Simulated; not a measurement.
**ZrSe2/ZrSe2 (1T bilayer): the gap up the ladder of methods**

Aim: the gap of ZrSe2/ZrSe2 (1T bilayer) at several levels of theory on one structure, with the time that each takes.

Method: density functionals, hybrids and G0W0, plane waves, PAW.

**1. Set-up**

The cell holds 6 atoms: 2 Zr and 4 Se. Cell: a = 3.758 Å, b = 3.758 Å, c = 42.800 Å, α = 90.0°, β = 90.0°, γ = 120.0°. Regions: layer 1 (ZrSe2), 3 atoms (1 Zr and 2 Se); layer 2 (ZrSe2), 3 atoms (1 Zr and 2 Se). Vacuum lies along c.

The structure was relaxed with PBE-D3(BJ). At the settings of the band run the largest force is still 0.10 eV/Å. The runs that relaxed it are not among those shown. The Coulomb interaction is cut off across the vacuum.

The logs state that the PAW files were generated under PBE.

**2. PBE on the 6×6×1 mesh**

Levels along a band path and on the mesh show where this functional puts the band edges.

This step: DFT, PBE, plane waves, PAW; PAW set soft_1.

input.yaml

```yaml
crystal:
  lattice:
    - [3.7578087134, 0.0, 0.0]
    - [-1.8789043567, 3.2543578084, 0.0]
    - [0.0, 0.0, 42.8]
  atoms:
    - { symbol: Zr, position: [0.0, 0.0, 0.4226033834] }
    - { symbol: Se, position: [0.3333333333, 0.6666666667, 0.4596277667] }
    - { symbol: Se, position: [0.6666666667, 0.3333333333, 0.3854074656] }
    - { symbol: Zr, position: [0.6666666667, 0.3333333333, 0.5773966166] }
    - { symbol: Se, position: [0.0, 0.0, 0.6145925344] }
    - { symbol: Se, position: [0.3333333333, 0.6666666667, 0.5403722333] }
  periodic: [true, true, false]
kpoints:
  mp_grid: { grid: [6, 6, 1] }
  band_path:
    path:
      - [0, 0, 0]
      - [0.5, 0, 0]
      - [0.3333333333333, 0.3333333333333, 0]
      - [0, 0, 0]
    npoints: 10
hamiltonian:
  xc: pbe
  pseudopotentials: { kind: paw, paw: { folder: soft_1 } }
scf:
  occupations: { method: fermi_dirac, width: 0.02 }
  n_extra_bands: 6
output:
  eigenvalues: true
  forces: true
  stress: true
  write_density: true
  write_potential: true
  elf: true
  volumetric_format: npy
```

On the command line:

```sh
$ dft run input.yaml --threads 4 --pin off --max-ram 17510MiB --backend cpu --events-out ev --progress --plain --runs-dir out
```

Numbers of over 12 decimals in the logs are rounded to 6 here.

The program printed:

```text
scf.n_extra_bands = 6 over 44 filled bands (N_el = 88.0): the run solves 50 bands
Engine: dft, aarch64-unknown-linux-gnu
Pseudopotentials: kind: paw
Pseudopotential: Zr, paw, valence charge 12, recommended cutoff 420 eV (normal), soft_1/Zr.paw
Pseudopotential: Se, paw, valence charge 16, recommended cutoff 420 eV (normal), soft_1/Se.paw
Functional definition: PBE
  parameter kappa = 0.804
  parameter beta = 0.066725
  exchange = pbe_x(kappa = kappa, mu = beta*pi^2/3)
  correlation = pbe_c(beta = beta)
Crystal: 6 atoms, lattice volume = 523.412 Å³
Basis set: ecut = 420 eV, 10283 PW (Γ), exchange–correlation on 54×54×576 points (8 copies of the dense FFT grid, shifted against one another)
Bands: 50, of which v1, the nominal top of the filled ones, is band 44 counted from 1 (43 counted from 0)
Symmetry: 12 space group operations
Space group: P-3m1 (ITA 164), of the structure as read, at distance tolerance 8.1e-5 Å
k-points: 7 of 36
Non-local potential: Zr, projectors of the file, l = 0: 3, l = 1: 2, l = 2: 2, l = 3: 1
Non-local potential: Se, projectors of the file, l = 0: 2, l = 1: 2, l = 2: 3, l = 3: 1
PAW form: soft (Blöchl's): semilocal exchange-correlation on the pseudo side does not see the compensation charge
PAW one-centre angular grid: Zr, 590 points (default); XC on 64 Gauss nodes
PAW one-centre angular grid: Se, 590 points (default); XC on 64 Gauss nodes
Initial density: superposition of atomic densities (neutral atoms: chi_scale 0, normalization atom)
Initial wavefunctions: pseudopotential atomic-orbital guess
Functional: x = pbe(κ = 0.804, μ = 0.219515), c = pbe(β = 0.066725)
SCF iter   1: F=—  HF=-30253.075481 eV  |F-HF|=—  |Δ(HF+E_count)|=         —  Δρ=2.06e-2  dr2=3.38e0  ethr=3.10e-3  ⟨swp⟩=11.0  Hψ=1669  notcnv=0
preconditioner: auto → Resta (q_TF=auto, 2.027 Å⁻¹)  ε∞=2.5  [insulator: Δε(μ)=0.882 eV  Ē_g=7.435 eV  σ=0.020 eV  W_gap=1.00  n_scr=80 (ndim 8)  ℏωp=9.2 eV  f_vac=0.685  D(μ)=0.00/eV (n_scr^D=0)  ε∞_Penn≈2.5  vacuum switching on, ρ_ref=4.0e-3 e/Å³]
SCF iter   2: F=—  HF=-30252.208939 eV  |F-HF|=—  |Δ(HF+E_count)|=   8.67e-1  Δρ=8.70e-3  dr2=6.02e-1  ethr=3.10e-3  ⟨swp⟩=4.0  Hψ=719  notcnv=0  defer=10
SCF iter   3: F=—  HF=-30252.134541 eV  |F-HF|=—  |Δ(HF+E_count)|=   7.44e-2  Δρ=4.97e-3  dr2=1.68e-1  ethr=6.84e-4  ⟨swp⟩=3.1  Hψ=600  notcnv=0  defer=10
SCF iter   4: F=—  HF=-30252.120785 eV  |F-HF|=—  |Δ(HF+E_count)|=   1.38e-2  Δρ=1.62e-3  dr2=2.71e-2  ethr=1.91e-4  ⟨swp⟩=3.9  Hψ=629  notcnv=0  defer=10
SCF iter   5: F=—  HF=-30252.125550 eV  |F-HF|=—  |Δ(HF+E_count)|=   4.77e-3  Δρ=9.15e-4  dr2=4.75e-2  ethr=3.08e-5  ⟨swp⟩=3.6  Hψ=609  notcnv=0  defer=10
SCF iter   6: F=—  HF=-30252.121243 eV  |F-HF|=—  |Δ(HF+E_count)|=   4.31e-3  Δρ=2.51e-4  dr2=4.30e-4  ethr=3.08e-5  ⟨swp⟩=3.4  Hψ=534  notcnv=0  defer=9
SCF iter   7: F=—  HF=-30252.121517 eV  |F-HF|=—  |Δ(HF+E_count)|=   2.74e-4  Δρ=1.11e-4  dr2=6.61e-5  ethr=4.88e-7  ⟨swp⟩=3.7  Hψ=785  notcnv=0  defer=8
SCF iter   8: F=—  HF=-30252.121702 eV  |F-HF|=—  |Δ(HF+E_count)|=   1.85e-4  Δρ=2.80e-5  dr2=1.33e-5  ethr=7.52e-8  ⟨swp⟩=3.6  Hψ=676  notcnv=0  defer=8
SCF iter   9: F=—  HF=-30252.121701 eV  |F-HF|=—  |Δ(HF+E_count)|=   6.55e-7  Δρ=6.24e-6  dr2=1.86e-7  ethr=1.51e-8  ⟨swp⟩=2.9  Hψ=526  notcnv=0  defer=8
SCF iter  10: F=-30252.121702 eV  HF=-30252.121702 eV  |F-HF|=2.58e-8  |Δ(HF+E_count)|=   4.31e-7  Δρ=1.23e-6  dr2=1.92e-8  ethr=1.14e-10  ⟨swp⟩=24.4  Hψ=3520  notcnv=0
SCF 1 converged in 10 iterations: F = -30252.121702 eV  dr2 = 1.92e-8
[...]
NSCF: frozen V_eff on 31 k-points
SCF converged after 10 iterations
Free energy (F): -30252.121702 eV
Harris-Foulkes:  -30252.121702 eV  (|F-HF|=2.58e-8)
Internal energy: -30252.121668 eV  (E = F + TS)
E sigma→0 (E₀):  -30252.121685 eV
Entropy (-TS):   -0.000033 eV (-0.006 meV/atom)
Fermi energy:    -5.384663 eV
--- Per-component energies (eV) ---
  E_band       = -3048.025378
  E_kinetic    = 1075.170792
  E_local      = -387768.561504  (includes V_loc(G=0)·N_el)
  E_nonlocal   = -1272.450606
  E_hartree    = 193293.343319
  E_xc         = -652.003719
  E_vxc        = -729.746837  (∫ρ·V_xc dr)
  E_paw        = -14446.554216  (= ΣΔE_a)
  E_vpaw       = -939.140411  (= ΣTr[D̂ρ^β])
  E_aug_tail   = -0.001556  (compensation charges beyond the density's cutoff)
  E_ewald      = 179518.935821
  E_smearing   = -0.000033  (= −TS)
  E_closure    = -0.000000  (closes the sum)
  Σ components = -30252.121702   (vs F -30252.121702, Δ=0.00e0)
--- Forces (eV/Å), atoms counted from 1 ---
  atom   1  Zr    -0.00000000    -0.00000000    -0.05486926
  atom   2  Se     0.00000000    -0.00000000    -0.00896589
  atom   3  Se    -0.00000000     0.00000000    -0.09518638
  atom   4  Zr     0.00000000     0.00000000     0.05486926
  atom   5  Se     0.00000000    -0.00000000     0.09518638
  atom   6  Se     0.00000000     0.00000000     0.00896589
  max |Σ_I F_I| component: 1.39e-17 eV/Å
--- 2D stress c σ (N/m, compression-positive) ---
        2.610162       0.000000       0.000000
       -0.000000       2.610162       0.000000
        0.000000       0.000000       0.000000
  P = ½ c Tr σ = 2.6102 N/m
--- Band table (eV; the first three rows and the last of 7) ---
  k-point 0: bands = [... 40 lower, -5.6125, -5.6125, -5.5250, -5.5250, -4.4607, -4.4607, -4.4601, -4.4601, ... 2 higher]
  k-point 1: bands = [... 40 lower, -6.6757, -6.2810, -6.2147, -5.9760, -4.5481, -4.4883, -3.7191, -3.6858, ... 2 higher]
  k-point 2: bands = [... 40 lower, -7.0189, -6.6840, -6.6108, -6.5273, -5.0397, -4.9003, -3.1216, -3.0936, ... 2 higher]
  k-point 6: bands = [... 40 lower, -7.7377, -7.6131, -7.6131, -7.2797, -3.6734, -3.6734, -3.2765, -3.1507, ... 2 higher]
```

Elapsed: 9.4 s, on 4 threads of Arm Neoverse V1, shared host; peak memory 1.1 GiB.

Numbers from this step:

* filled bands: 44
* gap: 0.2885 eV
* valence top at: Γ
* conduction bottom at: M
* least direct gap: 1.064 eV
* cell height: 42.80 Å
* thickness between outer atoms: 9.809 Å
* ionisation potential (top face): 5.525 eV
* electron affinity (top face): 5.236 eV

Over mesh and path the gap is 0.288 eV, from k = Γ to k = (0.500, 0.000, 0.000). The least direct gap found is 1.064 eV, at k = Γ.

**3. PBE+SOC on the 6×6×1 mesh**

This run has two-component orbitals with spin-orbit coupling.

This step: DFT, PBE with spin-orbit coupling, plane waves, PAW; PAW set soft_1.

input.yaml, the sections that differ from step 2:

```yaml
kpoints:
  mp_grid: { grid: [6, 6, 1] }
  band_path:
    path: [[0.0, 0.0, 0.0], [0.5, 0.0, 0.0], [0.3333333333, 0.3333333333, 0.0]]
    npoints: 1
hamiltonian:
  xc: pbe
  pseudopotentials: { kind: paw_fr, paw: { folder: soft_1 } }
scf:
  occupations: { method: fermi_dirac, width: 0.02 }
  n_extra_bands: 12
magnetization:
  noncollinear: true
  spin_orbit: true
# crystal, output: as in step 2
```

The program printed:

```text
[...]
non-collinear run that drives no moment, with spin-orbit: no starting moment large enough to seed its density (crystal.atoms[].spin), no starting occupations that ask for one, no magnetisation constraint and no magnetic field, so the semilocal B_xc is pinned to zero
Crystal: 6 atoms, lattice volume = 523.412 Å³
Basis set: ecut = 420 eV, 10283 PW (Γ), exchange–correlation on 54×54×576 points (8 copies of the dense FFT grid, shifted against one another)
Bands: 100, of which v1, the nominal top of the filled ones, is band 88 counted from 1 (87 counted from 0)
Symmetry: 12 space group operations + 12 with time reversal
[...]
k-points: 7 of 36
Projection manifold: j_resolved (fully-relativistic pseudo-atomic orbitals)
[...]
atom   2  Se     0.00000000    -0.00000000    -0.00458303
  atom   3  Se    -0.00000000     0.00000000    -0.09956771
  atom   4  Zr     0.00000000     0.00000000     0.05449387
  atom   5  Se     0.00000000    -0.00000000     0.09956771
  atom   6  Se     0.00000000     0.00000000     0.00458303
  max |Σ_I F_I| component: 1.82e-17 eV/Å
--- 2D stress c σ (N/m, compression-positive) ---
        2.594855       0.000000       0.000000
        0.000000       2.594855       0.000000
        0.000000       0.000000       0.000000
  P = ½ c Tr σ = 2.5949 N/m
--- Band table (eV; the first three rows and the last of 7) ---
  k-point 0: bands = [... 84 lower, -5.4541, -5.4541, -5.3642, -5.3642, -4.4633, -4.4633, -4.4589, -4.4589, ... 8 higher]
  k-point 1: bands = [... 84 lower, -6.1838, -6.1838, -5.9334, -5.9334, -4.5434, -4.5434, -4.4839, -4.4839, ... 8 higher]
  k-point 2: bands = [... 84 lower, -6.5855, -6.5855, -6.4598, -6.4598, -5.0343, -5.0343, -4.8953, -4.8953, ... 8 higher]
  k-point 6: bands = [... 84 lower, -7.5808, -7.5808, -7.2701, -7.2701, -3.6700, -3.6700, -3.6697, -3.6697, ... 8 higher]
[key lines of the parts left out:]
SCF converged after 10 iterations
Magnetization: |M| = 0.0000 μB,  M = (+0.0000, +0.0000, +0.0000) μB
Free energy (F): -30254.492408 eV
Fermi energy:    -5.309055 eV
```

Run time: 51 s. Hardware: 4 threads; peak memory 3.2 GiB; 3.3 min of CPU time.

This step gave:

| Item | Value |
| --- | --- |
| gap | 0.1329 eV |
| valence top at | Γ |
| conduction bottom at | M |
| least direct gap | 0.9009 eV |
| cell height | 42.80 Å |
| thickness between outer atoms | 9.809 Å |
| ionisation potential (top face) | 5.364 eV |
| electron affinity (top face) | 5.231 eV |

Over mesh and listed points the gap is 0.133 eV, from k = Γ to k = (0.500, 0.000, 0.000). The least direct gap found is 0.901 eV, at k = Γ. PBE+SOC against PBE: 0.133 − 0.288 = −0.155 eV, with the same mesh, set of files (read in its fully relativistic form for the spin-orbit run) and cutoff, and both edges at the same k points. The spin-orbit run sees mesh and listed points alone, so its gap is an upper bound: the coupling can move an edge off these points, and the change over the zone, its sign included where it is small, is not known. The program's warnings for this run: xc potential rough in thin density.

**4. HSE06 on the 6×6×1 mesh**

HSE06 mixes in a quarter of exact exchange at short range.

This step: DFT, HSE06, plane waves, PAW; PAW set soft_1.

input.yaml, the sections that differ from step 3:

```yaml
hamiltonian:
  xc: hse06
  pseudopotentials: { kind: paw, paw: { folder: soft_1 } }
scf:
  occupations: { method: fixed }
  n_extra_bands: 6
output:
  eigenvalues: true
# crystal, kpoints: as in step 3
# magnetization: removed
```

The program printed:

```text
[...]
davidson cushion auto → on  (no smearing: the cushion is to keep the highest requested band from converging to the state above it; pin scf.eigensolver.cushion to override)
Crystal: 6 atoms, lattice volume = 523.412 Å³
Basis set: ecut = 420 eV, 10283 PW (Γ)
Bands: 50, of which v1, the nominal top of the filled ones, is band 44 counted from 1 (43 counted from 0)
[... 1 set-up line as in the run before ...]
[...]
k-points: 7 of 36
[...]
k-point 0: bands = [... 40 lower, -6.1627, -6.1627, -6.0697, -6.0697, -4.2462, -4.2462, -4.2446, -4.2446, ... 2 higher]
  k-point 1: bands = [... 40 lower, -7.3268, -6.8511, -6.7754, -6.5586, -4.3575, -4.2954, -3.4534, -3.4236, ... 2 higher]
  k-point 2: bands = [... 40 lower, -7.7229, -7.3570, -7.2770, -7.1684, -4.9040, -4.7628, -2.7429, -2.7130, ... 2 higher]
  k-point 6: bands = [... 40 lower, -8.5383, -8.4382, -8.4382, -8.0073, -3.3501, -3.3501, -2.9314, -2.7887, ... 2 higher]
  the weakly bound empty levels are not read free of the cell's end (exact_exchange)
[key lines of the parts left out:]
Free energy (F): -30263.345722 eV
Fermi energy:    -6.069739 eV
```

It took 3.3 min on 4 threads; peak memory 9.6 GiB.

This step gave:

```
gap                             : 0.9409 eV
valence top at                  : Γ
conduction bottom at            : M
least direct gap                : 1.824 eV
ionisation potential (top face) : 6.070 eV
electron affinity (top face)    : 5.129 eV
exact-exchange fraction         : 0.25
```

Over mesh and listed points the gap is 0.941 eV, from k = Γ to k = (0.500, 0.000, 0.000). The least direct gap found is 1.824 eV, at k = Γ. HSE06 against PBE: 0.941 − 0.288 = +0.653 eV. The runs also differ in occupations, so how much of this comes from the functional alone is not known. The program's warnings for this run: metallic iterate.

**5. G0W0@PBE, 6×6×1 mesh, 771 empty bands, screening to 75 eV, PAW set soft_1 files**

G0W0 replaces the xc potential by a self-energy built once from the orbitals of the start. Levels are corrected in the window of bands that the input names, at points of the mesh.

This step: G0W0 on PBE, plane waves, PAW; PAW set soft_1.

Changes to input.yaml since step 4:

```diff
@@ -15,7 +15,4 @@
   mp_grid: { grid: [6, 6, 1] }
-  band_path:
-    path: [[0.0, 0.0, 0.0], [0.5, 0.0, 0.0], [0.3333333333, 0.3333333333, 0.0]]
-    npoints: 1
 hamiltonian:
-  xc: hse06
+  xc: pbe
   pseudopotentials: { kind: paw, paw: { folder: soft_1 } }
@@ -23,4 +20,8 @@
   occupations: { method: fixed }
-  n_extra_bands: 6
-output:
-  eigenvalues: true
+  convergence: { dr2_threshold: 1.0e-10 }
+gw:
+  n_empty_bands: 771
+  ecut_chi: 75.0
+  qp_bands: [v2, c2]
+  qp_kpoints: band_edges
+  screening: { model: contour_deformation }
```

The program printed:

```text
[...]
Crystal: 6 atoms, lattice volume = 523.412 Å³
Basis set: ecut = 420 eV, 10283 PW (Γ)
Bands: 53, of which v1, the nominal top of the filled ones, is band 44 counted from 1 (43 counted from 0)
[... 1 set-up line as in the run before ...]
[...]
k-points: 7 of 36
[...]
1    46     -4.4882   -10.3934    -4.5917   -15.4595  0.6890    -3.9995    -4.0137  root
[...]
3    43     -6.6723   -17.3727     2.0235   -14.9556  0.6898    -7.0756    -7.0660  root
     3    44     -6.5857   -17.4445     1.9837   -15.0728  0.6930    -6.9828    -6.9737  root
     3    45     -5.2364   -10.0754    -4.0418   -14.5117  0.7008    -4.8338    -4.8419  root
     3    46     -5.0692   -10.4597    -4.0312   -14.9057  0.6971    -4.6444    -4.6543  root
[key lines of the parts left out:]
SCF converged after 12 iterations
Free energy (F): -30252.121712 eV
Fermi energy:    -5.524822 eV
```

The job ended after 16 min (4 threads; peak memory 7 GiB; 62 min of CPU time).

Numbers from this step:

* bands summed: 815
* plane waves in the screening matrix: 799
* G0W0 gap over the corrected points: 0.9763 eV
* k of the valence top: 0, 0, 0
* k of the conduction bottom: 0, -0.5, 0
* starting gap on the mesh: 0.2884 eV
* Z at the valence top: 0.7068
* Z at the conduction bottom: 0.7008
* least direct G0W0 gap over the corrected points: 1.891 eV

Over 4 of 7 irreducible mesh points the G0W0 gap is 0.976 eV, from k = Γ to k = (0.000, -0.500, 0.000). The PBE gap of this run on the mesh is 0.288 eV. The two states that bound the G0W0 gap lie that far apart at the start, so the correction of the gap is 0.976 − 0.288 = +0.688 eV.

**6. All levels together**

Each gap is the least one over the points named; times are wall times on shared hosts, not benchmarks. A G0W0 time includes the run's own self-consistent start. Runs with listed points see these and the mesh alone, so an edge that moves elsewhere is missed. Rows marked * are further runs, not shown as steps, whose inputs differ from the G0W0 step on the same start in the columns given; solver thresholds can differ too. Symmetry makes (0.500, 0.000, 0.000) and (0.000, -0.500, 0.000) one point.

```csv
level,mesh,"files, cutoff","bands summed, screening",points,gap (eV),valence top,conduction bottom,least direct gap (eV),time
PBE,6×6×1,"soft_1 PAW, 420 eV",-,mesh and path,0.288,Γ,"(0.500, 0.000, 0.000)",1.064,9.4 s
PBE+SOC,6×6×1,"soft_1 PAW, 420 eV",-,mesh and listed points,0.133,Γ,"(0.500, 0.000, 0.000)",0.901,51 s
HSE06,6×6×1,"soft_1 PAW, 420 eV",-,mesh and listed points,0.941,Γ,"(0.500, 0.000, 0.000)",1.824,3.3 min
G0W0@PBE*,6×6×1,"soft_1 PAW, 420 eV","356, 41 eV",4 of 7 irreducible mesh points,0.882,Γ,"(0.000, -0.500, 0.000)",1.816,2.8 min
G0W0@PBE,6×6×1,"soft_1 PAW, 420 eV","815, 75 eV",4 of 7 irreducible mesh points,0.976,Γ,"(0.000, -0.500, 0.000)",1.891,16 min
```

**7. Outcome**

- PBE, over mesh and path: 0.288 eV
- PBE+SOC, over mesh and listed points: 0.133 eV
- HSE06, over mesh and listed points: 0.941 eV
- G0W0@PBE (815 bands, 6×6×1), over 4 of 7 irreducible mesh points: 0.976 eV
- known limits: finite bands, screening cutoff and k mesh; no spin-orbit coupling in G0W0

The rows run from 0.133 eV (PBE+SOC) to 0.976 eV (G0W0@PBE (815 bands, 6×6×1)). They differ in bands and screening cutoff of G0W0 and the points over which the gap was sought as well as in level, so only pairs that share these are like for like. PBE+SOC against PBE: 0.133 − 0.288 = −0.155 eV, with the same mesh, set of files (read in its fully relativistic form for the spin-orbit run) and cutoff, and both edges at the same k points. The spin-orbit run sees mesh and listed points alone, so its gap is an upper bound: the coupling can move an edge off these points, and the change over the zone, its sign included where it is small, is not known. G0W0@PBE (815 bands, 6×6×1) moves the gap of its own start on the mesh by 0.976 − 0.288 = +0.688 eV, between the same two levels. Both edges that PBE shows over mesh and path lie at k points where levels were corrected. Levels at other points were not corrected, so a lower G0W0 gap elsewhere in the zone is not ruled out. What spin-orbit coupling does to the G0W0 levels was not computed, so no sum with the G0W0 gap is formed. For G0W0@PBE: from 356 bands and 41 eV to 815 bands and 75 eV the gap moves by 0.976 − 0.882 = +0.094 eV; bands and screening cutoff rise together, so their parts are not told apart. Two runs can't test a law of convergence, so the limit is not known. The G0W0 runs are scalar-relativistic. No pair of G0W0 runs that differ in the mesh alone is shown (6×6×1 is a supercell whose nearest images lie 23 Å apart), so the error from the mesh is not known here. G0W0 is shown with one set of atomic data (soft_1 PAW), so the error from the files is not known here. Failed or unusable runs of this series, left out of the table: G0W0@HSE06 (6×6×1 mesh, soft_1 PAW files, 420 eV, 358 empty bands) reached its time limit after 15 min.

[Paths, hosts, dates, memory and timing lines, banners, echoed tables and standing remarks are left out of the program output.]

[Logs are printed without paths, hosts, clocks, repeated set-up lines and the standing remarks that a program may print on its own settings, such as how far it seeks lower states.]

[Runs of the session that timed out or met a known fault of the program may be left out.]

[Cells called generated may have been cut or substituted from an entry of the Crystallography Open Database or the Materials Project.]

[Hosts, paths, dates, database ids (printed as entryN), source tags and the programs' standing remarks are cut or masked in the printed files.]
